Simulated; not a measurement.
# 1T-PtSe2 bilayer, AB: dipole of the cell against applied field, fitted and tested on a withheld row

System: 1T-PtSe2 bilayer, AB, 4 Se and 2 Pt in the cell. Cell as run: a = 3.708, b = 3.708, c = 26.217 Å, angles 90.0, 90.0, 120.0°, 6 atoms. From the study “1T-PtSe2 bilayer (AB) in a perpendicular field”.

Method: plane-wave DFT, PBE-D3(BJ), built-in PAW; response to a field along the normal, atoms held. The program's warnings: xc potential rough in thin density. Semilocal functionals give gaps that are too small, and excitons are not included. Spin-orbit coupling is left out, which matters for the bands of elements this heavy.

The table, with one value held back:

| applied field (V/Å) | dipole of the cell (e·Å) |
| --- | --- |
| -0.4 | -0.2650 |
| -0.3 | -0.1987 |
| -0.2 | -0.1324 |
| -0.1 | -0.0662 |
| -0.05 | -0.0331 |
| 0 | 0.0000 |
| 0.05 | 0.0331 |
| 0.1 | 0.0662 |
| 0.2 | ? |
| 0.3 | 0.1987 |
| 0.4 | 0.2650 |

Fit the rows given and predict the dipole of the cell at applied field = 0.2 V/Å.

**Law.** In a weak field the induced dipole is proportional to the field, so the points should lie on a straight line whose intercept is the permanent dipole. In symbols, p = c0 + c1 F, with dipole of the cell in e·Å.

**Fit.** Least squares on 10 rows: the means are -0.02 for F and -0.01324 for the value; the sums about the means are Sxx = 0.561 and Sxy = 0.371602. So c1 = Sxy/Sxx = 0.662392 and c0 = -0.01324 − c1 × (-0.02) = 7.8431e-6.

| applied field (V/Å) | computed | fit | computed − fit |
| --- | --- | --- | --- |
| -0.4 | -0.2650 | -0.26495 | -0.00005 |
| -0.3 | -0.1987 | -0.19871 | 0.00001 |
| -0.2 | -0.1324 | -0.13247 | 0.00007 |
| -0.1 | -0.0662 | -0.06623 | 0.00003 |
| -0.05 | -0.0331 | -0.03311 | 0.00001 |
| 0 | 0.0000 | 0.00001 | -0.00001 |
| 0.05 | 0.0331 | 0.03313 | -0.00003 |
| 0.1 | 0.0662 | 0.06625 | -0.00005 |
| 0.3 | 0.1987 | 0.19873 | -0.00003 |
| 0.4 | 0.2650 | 0.26496 | 0.00004 |

The slope, 0.662 e Å²/V, is the response of the cell; times 14.40 eV Å it is a polarisability volume α of 9.54 Å³. Over the cell's area of 11.91 Å², 4πα/A = 10.1 Å, which in a slab model is d (1 − 1/ε).

**Prediction.** At applied field = 0.2 V/Å the law predicts 0.13249 e·Å. The computed value is 0.1324 e·Å, 0.00009 below the prediction (0.1 % of it). The row lies between fitted rows, so this is an interpolation. The miss is 2.3 times the rms residual of the fit, 0.00004.

Wall times in the study that this comes from, which may hold more runs than are used here (PBE-D3(BJ), PtSe2, 6 atoms, k-mesh 12×12×1, cutoff 420 eV), all on 4 threads of Intel Xeon Platinum 8488C (Sapphire Rapids), shared host:

| run | runs | wall time |
| --- | --- | --- |
| SCF, bands and DOS | 1 | 14 s |
| SCF and bands | 10 | 14 to 15 s each |

[Hosts, paths, dates, database ids (printed as entryN), source tags and the programs' standing remarks are cut or masked in the printed files.]

[Maps of the electrostatic potential energy from the program leave out the sawtooth potential of an applied field or a dipole correction, so their vacuum need not be flat; planar profiles and work functions include it.]
